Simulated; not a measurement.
# TeMoS monolayer, Janus under uniaxial strain along a, the zigzag direction, with the width clamped, part 2 of 2

Aim: how do the optical modes of TeMoS monolayer, Janus shift and split under this strain?

DFT PBEsol, scalar-relativistic, plane waves, PAW; PAW set soft_1.

So far, highest optical mode at the zone centre (no LO-TO term) (cm⁻¹): step 5 (zone-centre response at rest) 417; step 7 (strain 5 %) 405.

**8. Relaxation of a member: uniaxial strain of -3 % along a, the zigzag direction, with the width clamped**

The cell takes a uniaxial strain of -3 % along a, the zigzag direction, with the width clamped. The cell is held, and the atoms relax in it.

input.yaml

```yaml
crystal:
  lattice:
    - [3.2148933823, 0.0, 0.0]
    - [-1.6074466911, 2.8702879788, 0.0]
    - [0.0, 0.0, 30.4]
  atoms:
    - { symbol: Mo, position: [0.3342930564, 0.6685861129, 0.3325836939] }
    - { symbol: S, position: [0.6661063558, 0.3322127116, 0.3812693287] }
    - { symbol: Te, position: [0.6662672544, 0.3325345089, 0.269699609] }
  periodic: [true, true, false]
kpoints:
  mp_grid: { grid: [9, 9, 1] }
hamiltonian:
  xc: pbesol
  pseudopotentials: { kind: paw, paw: { folder: soft_1 }, xc_functional: pbe }
scf:
  occupations: { method: gaussian, width: 0.02 }
output:
  forces: true
  stress: true
  eigenvalues: true
relax:
  adjacent_minimum: "off"
  f_tol: 0.001
  max_steps: 60
```

Run with:

```sh
$ dft run input.yaml --threads 4 --pin off --max-ram 16384MiB --backend cpu --events-out ev --progress --plain --runs-dir out
```

It took 11 s on 4 threads of Intel Xeon 6975P-C (Granite Rapids), shared host; peak memory 0.68 GiB; 40 s of CPU time.

The steps of the relaxation:

```tsv
step	energy less that of the first step (eV)	largest force component (eV/Å)
1	0.0000	0.1050
2	0.0016	0.2327
3	-0.0008	0.0139
4	-0.0008	0.0002
5	-0.0008	0.0002
```

Relaxation step 2 was tried and not accepted.

Forces are held to the 2 operations that the run works with; a distortion that breaks them can't arise in this run.

Final coordinates:

```xyz
3
Lattice="3.2149 0.0000 0.0000 -1.6074 2.8703 0.0000 0.0000 0.0000 30.4000" Properties=species:S:1:pos:R:3
Mo    0.0000    1.9218   10.1111
S     1.6074    0.9519   11.5968
Te    1.6074    0.9534    8.1921
```

Numbers from this step:

```
gap on the k-mesh : 1.314 eV
area per atom     : 3.076 Å²
```

The largest force component left is 0.22 meV/Å.

**9. Modes of this member: uniaxial strain of -3 % along a, the zigzag direction, with the width clamped**

The zone-centre modes follow for uniaxial strain of -3 % along a, the zigzag direction, with the width clamped.

input.yaml, the sections that differ from step 8:

```yaml
crystal:
  lattice:
    - [3.2148933823, 0.0, 0.0]
    - [-1.6074466911, 2.8702879788, 0.0]
    - [0.0, 0.0, 30.4]
  atoms:
    - { symbol: Mo, position: [0.3347713363, 0.6695426726, 0.332602263] }
    - { symbol: S, position: [0.6658136922, 0.3316273844, 0.3814725429] }
    - { symbol: Te, position: [0.6660816382, 0.3321632764, 0.2694778256] }
  periodic: [true, true, false]
scf:
  occupations: { method: fixed }
output:
  eigenvalues: true
phonons:
  method: dfpt
# kpoints, hamiltonian: as in step 8
# relax: removed
```

The job ended after 24 s (4 threads; peak memory 1.1 GiB).

Numbers from this step:

```yaml
sum_rule_residual_before_enforcement: 5.20e-5 eV/Å²
highest_optical_mode_at_the_zone_centre_no_lo_to_term: 424.2 cm⁻¹
lowest_optical_zone_centre_mode: 161.3 cm⁻¹
```

Without the LO-TO term. Patterns of degenerate modes are one choice out of their space. The modes at Γ (shares of kinetic energy by element, %):

```tsv
mode	frequency (cm⁻¹)	symmetry	Mo %	S %	Te %
1	0.0	acoustic	38	13	50
2	0.0	acoustic	38	13	50
3	0.0	acoustic	38	13	50
4	161.3	A'	27	24	49
5	162.6	A''	27	24	49
6	231.5	A'	32	18	50
7	339.0	A'	35	63	1
8	345.6	A''	35	64	1
9	424.2	A'	30	69	0
```

The lowest optical mode is real, 161 cm⁻¹, and the highest lies at 424.2 cm⁻¹.

**10. All members side by side**

The members are set side by side, also those not shown above.

Energies are extrapolated to zero smearing, and E0 is that at rest; the cell is clamped and the atoms are relaxed. State of the crystal along the series:

```tsv
strain (%)	E - E0 (meV/atom)	gap on mesh (eV)
-3	11.25	1.314
-2	4.849	1.29
-1	1.174	1.266
0	0	1.174
1	1.11	1.077
2	4.303	0.9823
3	9.401	0.8902
4	16.24	0.8006
5	24.65	0.7139
```

Optical modes are counted from below at rest and tracked from member to member by their patterns, and modes that stay within 0.3 cm⁻¹ of each other stand once; labels, where given, are those at rest, then, where named, those of the strained cell; the cell is clamped and the atoms are relaxed. Optical modes along the series:

```tsv
strain (%)	optical mode 1 E to A'' single part (cm⁻¹)	optical mode 2 E to A' single part (cm⁻¹)	optical mode 3 A1 to A' (cm⁻¹)	optical mode 4 E to A'' single part (cm⁻¹)	optical mode 5 E to A' single part (cm⁻¹)	optical mode 6 A1 to A' (cm⁻¹)
-3	162.6	161.3	231.5	345.6	339	424.2
-2	162.5	161.7	231.7	342.8	338.5	421.8
-1	162.4	161.9	231.8	339.9	337.8	419.4
0	162.2	162.2	231.8	336.8	336.8	416.9
1	161.8	162.2	231.9	333.6	335.7	414.4
2	161.5	162.3	231.9	330.2	334.3	412
3	161	162.2	231.9	326.8	332.7	409.5
4	160.5	162	231.8	323.2	330.8	407.1
5	159.9	161.7	231.8	319.5	328.7	404.6
```

Value and slope at zero strain of a cubic (a lower polynomial where under five rows exist) through the rows within 2 % of rest. Slopes at rest:

```tsv
mode	frequency (cm⁻¹)	shift per percent of strain (cm⁻¹)
optical mode 1 E to A'' single part	162.1	-0.27
optical mode 2 E to A' single part	162.1	0.15
optical mode 3 A1 to A'	231.8	0.06
optical mode 4 E to A'' single part	336.8	-3.16
optical mode 5 E to A' single part	336.8	-1.04
optical mode 6 A1 to A'	416.9	-2.46
```

**11. Summary of results**

- members: 9
- highest optical mode at the zone centre (no LO-TO term), at rest: 416.9 cm⁻¹
- optical mode 3 A1 to A', shift per percent: 0.06 cm⁻¹
- optical mode 4 E to A'' single part, shift per percent: -3.16 cm⁻¹
- optical mode 5 E to A' single part, shift per percent: -1.04 cm⁻¹
- optical mode 6 A1 to A', shift per percent: -2.46 cm⁻¹

In words: The strain lowers the symmetry: the level at 336.8 cm⁻¹ splits, into 319.5 and 328.7 cm⁻¹ at +5 %. Within 2 % of rest optical mode 2 E to A' single part bends away from a straight line, so a single slope holds only near rest. The fastest shift in the table of slopes is -3.2 cm⁻¹ for each percent (optical mode 4 E to A'' single part). The width is clamped, so the contraction across the strain that a free sheet shows is left out. These are harmonic frequencies at zero temperature: anharmonic shifts, linewidths and thermal expansion are left out. Spin-orbit coupling is left out, which can matter for the heavy elements here. The starting cell was built on a prototype and not taken from a measurement. The PAW files were made for PBE; the program adapts parts of them to the functional of the run, but their partial waves stay those of PBE, an approximation that was not tested in this session. Only the zone centre was solved, so an instability at another wavevector cannot show here. In a sheet the LO-TO splitting vanishes at the zone centre, so no such term is missing here.

[Logs are printed without paths, hosts, clocks, repeated set-up lines and the standing remarks that a program may print on its own settings, such as how far it seeks lower states.]

[Hosts, paths, dates, database ids (printed as entryN), source tags and the programs' standing remarks are cut or masked in the printed files.]
